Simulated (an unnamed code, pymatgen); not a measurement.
# Powder indexing, worked

Radiation: neutrons of λ = 1.1545 Å. One phase. Its formula is Cs3Tl. Its calculated density is 3.38 g/cm³.

Simulated with pymatgen: kinematic powder neutron diffraction, constant wavelength, bound coherent scattering lengths of natural elements, Lorentz factor 1/(sin² θ cos θ), nuclear scattering alone; isotropic B of 1.06 Å² (Tl) and 0.95 Å² (Cs). Listed are all lines between 2° and 30°.

| 2θ (°) | I |
| --- | --- |
| 7.839 | 7.2 |
| 12.110 | 1.7 |
| 13.599 | 2.9 |
| 15.715 | 22.7 |
| 18.247 | 100.0 |
| 18.492 | 22.7 |
| 20.112 | 2.1 |
| 20.838 | 0.5 |
| 22.827 | 7.3 |
| 23.025 | 2.0 |
| 23.666 | 0.6 |
| 24.358 | 18.6 |
| 25.446 | 4.0 |
| 27.394 | 26.5 |
| 27.999 | 0.5 |
| 28.535 | 1.5 |
| 29.017 | 0.3 |

**Task.** Index the lines, give the cell and say what the absences tell of the space group.

The lines index on hexagonal axes, where 1/d² = 4(h² + hk + k²)/(3a²) + l²/c². Least squares over the listed lines gives 4/(3a²) = 0.014022 and 1/c² = 0.019369 Å⁻².

```
2θ (°)  1/d² obs  hkl  1/d² calc
 7.839   0.01402  100    0.01402
12.110   0.03339  101    0.03339
13.599   0.04207  110    0.04206
15.715   0.05609  200    0.05609
18.247   0.07545  201    0.07546
18.492   0.07747  002    0.07748
20.112   0.09150  102    0.09150
20.838   0.09815  210    0.09815
22.827   0.11752  211    0.11752
23.025   0.11954  112    0.11954
23.666   0.12619  300    0.12619
24.358   0.13357  202    0.13356
25.446   0.14556  301    0.14556
27.394   0.16826  220    0.16826
27.999   0.17563  212    0.17563
28.535   0.18228  310    0.18228
29.017   0.18835  103    0.18835
```

Cell: a = 9.7515 Å, c = 7.1852 Å; volume 591.7 Å³.

In the true structure no condition holds for general hkl: the lattice is primitive. Further conditions: hhl: l=2n (conditions on zones mark glide planes, those on rows screw axes). Absences alone leave P31c, P-31c, P6_3mc, P-62c and P6_3/mmc; intensities must choose among them.

Z = ρV/(1.6605 M) = 3.38 × 591.7/(1.6605 × 603.10) = 2.00, so Z = 2.

Structure used (Cs3Tl, P6_3/mmc (no. 194)):

```
site  atom       x       y    z
  2d    Tl     2/3     1/3  1/4
  6h    Cs  0.3634  0.1817  3/4
```

A made-up structure: cell and coordinates come from a PBE relaxation of a made-up starting structure.

Wall times of the underlying runs (Cs3Tl), all on 4 threads of Arm Neoverse V1, shared host:

| program | run | level | atoms | k-mesh | cutoff | wall time |
| --- | --- | --- | --- | --- | --- | --- |
| pymatgen | neutron powder pattern | – | – | – | – | 1.5 s |
| unnamed code | cell relaxation | PBE | 8 | 3×3×4 | 420 eV | 55 s |

[Logs are printed without paths, hosts, clocks, repeated set-up lines and the standing remarks that a program may print on its own settings, such as how far it seeks lower states.]

[A formula made up here can match a known compound.]
